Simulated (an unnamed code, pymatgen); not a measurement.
## CrRh₂S₄: calculated diffraction lines

Space group C2/m (no. 12), a = 12.2872 Å, b = 3.4880 Å, c = 6.1974 Å, β = 119.41°.

| site | atom | x | y | z |
| --- | --- | --- | --- | --- |
| 4i | Rh | 0.2655 | 0 | 0.2814 |
| 2a | Cr | 0 | 0 | 0 |
| 4i | S | 0.1290 | 0 | 0.4478 |
| 4i | S | 0.3697 | 0 | 0.0294 |

A made-up structure: cell and coordinates come from a PBE relaxation of a made-up starting structure.

Predict the lines for Cr Kα (mean) X-rays, λ = 2.291 Å, 5° to 80° (lines of intensity 1 or more), with no thermal factor.

| 2θ (°) | d (Å) | I | hkl |
| --- | --- | --- | --- |
| 24.500 | 5.3988 | 1.1 | 001 |
| 24.718 | 5.3519 | 100.0 | 200 |
| 24.833 | 5.3276 | 16.0 | 2 0 -1 |
| 40.413 | 3.3164 | 2.7 | 110 |
| 43.186 | 3.1127 | 14.7 | 201 |
| 43.396 | 3.0983 | 33.4 | 2 0 -2 |
| 43.791 | 3.0718 | 7.7 | 4 0 -1 |
| 44.279 | 3.0396 | 70.9 | 1 1 -1 |
| 50.691 | 2.6759 | 8.5 | 400 |
| 50.938 | 2.6638 | 41.6 | 4 0 -2 |
| 51.189 | 2.6516 | 80.1 | 111 |
| 51.545 | 2.6346 | 1.6 | 3 1 -1 |
| 54.680 | 2.4942 | 13.1 | 310 |
| 60.949 | 2.2587 | 3.7 | 3 1 -2 |
| 68.296 | 2.0407 | 21.1 | 202 |
| 68.589 | 2.0330 | 1.1 | 401 |
| 69.000 | 2.0224 | 1.5 | 4 0 -3 |
| 69.250 | 2.0160 | 49.3 | 311 |
| 69.486 | 2.0100 | 29.0 | 6 0 -2 |
| 69.842 | 2.0011 | 45.3 | 5 1 -1 |
| 71.818 | 1.9531 | 11.4 | 112 |
| 72.692 | 1.9328 | 3.4 | 5 1 -2 |
| 79.068 | 1.7996 | 6.4 | 003 |
| 79.899 | 1.7840 | 1.9 | 600 |

The strongest lines are 200 at 24.72°, 111 at 51.19° and 1 1 -1 at 44.28°. These are simulated lines (pymatgen; kinematic powder X-ray diffraction, neutral independent atoms without anomalous dispersion, Lorentz-polarisation factor of an unpolarised beam without monochromator).

Intensity goes as |F|² × multiplicity × Lorentz-polarisation factor, with F = Σ f exp(−B s²) × Σ exp 2πi(hx + ky + lz) over the elements, s = sin θ/λ (f in electrons):

| hkl | s (Å⁻¹) | Rh: f·T × phase sum | Cr: f·T × phase sum | S: f·T × phase sum | abs F | m | LP | I |
| --- | --- | --- | --- | --- | --- | --- | --- | --- |
| 200 | 0.093 | 42.08 × (-3.92) | 22.01 × (2.00) | 14.37 × (-0.47) | 127.8 | 2 | 40.8 | 100.0 |
| 1 1 -1 | 0.164 | 37.86 × (3.98) | 19.53 × (2.00) | 12.13 × (-3.83) | 143.3 | 4 | 11.5 | 70.9 |
| 400 | 0.187 | 36.56 × (3.70) | 18.73 × (2.00) | 11.48 × (-7.94) | 81.6 | 2 | 8.5 | 8.5 |

For 200, |F| is 39 % of what all atoms in phase would give; for 400 it is 30 %.

Predict the lines for neutrons of λ = 2.52 Å, 5° to 80° (lines of intensity 2 or more), with no thermal factor.

```csv
2θ (°),d (Å),I,hkl
27.234,5.3519,45.5,200
27.361,5.3276,11.7,2 0 -1
44.659,3.3164,3.2,110
47.757,3.1127,11.7,201
47.991,3.0983,18.1,2 0 -2
48.433,3.0718,6.9,4 0 -1
48.980,3.0396,41.8,1 1 -1
56.460,2.6638,50.4,4 0 -2
56.743,2.6516,100.0,111
60.686,2.4942,15.3,310
67.814,2.2587,5.4,3 1 -2
76.259,2.0407,37.5,202
77.364,2.0160,92.7,311
77.637,2.0100,54.5,6 0 -2
78.051,2.0011,79.6,5 1 -1
```

The strongest lines are 111 at 56.74°, 311 at 77.36° and 5 1 -1 at 78.05°. These are simulated lines (pymatgen; kinematic powder neutron diffraction, constant wavelength, bound coherent scattering lengths of natural elements, Lorentz factor 1/(sin² θ cos θ), nuclear scattering alone).

Intensity goes as |F|² × multiplicity × Lorentz factor, with F = Σ b exp(−B s²) × Σ exp 2πi(hx + ky + lz) over the elements, s = sin θ/λ (b in fm):

| hkl | s (Å⁻¹) | Rh: b·T × phase sum | Cr: b·T × phase sum | S: b·T × phase sum | abs F | m | L | I |
| --- | --- | --- | --- | --- | --- | --- | --- | --- |
| 111 | 0.189 | 5.88 × (-3.83) | 3.63 × (2.00) | 2.85 × (-6.77) | 34.5 | 4 | 5.0 | 100.0 |
| 200 | 0.093 | 5.88 × (-3.92) | 3.63 × (2.00) | 2.85 × (-0.47) | 17.1 | 2 | 18.6 | 45.5 |
| 2 0 -2 | 0.161 | 5.88 × (3.92) | 3.63 × (2.00) | 2.85 × (-4.28) | 18.1 | 2 | 6.6 | 18.1 |

For 111, |F| is 64 % of what all atoms in phase would give; for 200 it is 32 %.

Scattering powers: Rh Z = 45, b = 5.88 fm, Cr Z = 24, b = 3.635 fm and S Z = 16, b = 2.847 fm.

What the underlying runs cost (CrRh2S4), all on 4 threads of Arm Neoverse V1, shared host:

| program | run | level | atoms | k-mesh | cutoff | wall time |
| --- | --- | --- | --- | --- | --- | --- |
| pymatgen | X-ray powder pattern | – | – | – | – | 1.6 s |
| pymatgen | neutron powder pattern | – | – | – | – | 1.6 s |
| unnamed code | cell relaxation | PBE, spin-polarised | 7 | 8×8×5 | 420 eV | 2.2 min |

[Logs are printed without paths, hosts, clocks, repeated set-up lines and the standing remarks that a program may print on its own settings, such as how far it seeks lower states.]

[A formula made up here can match a known compound.]
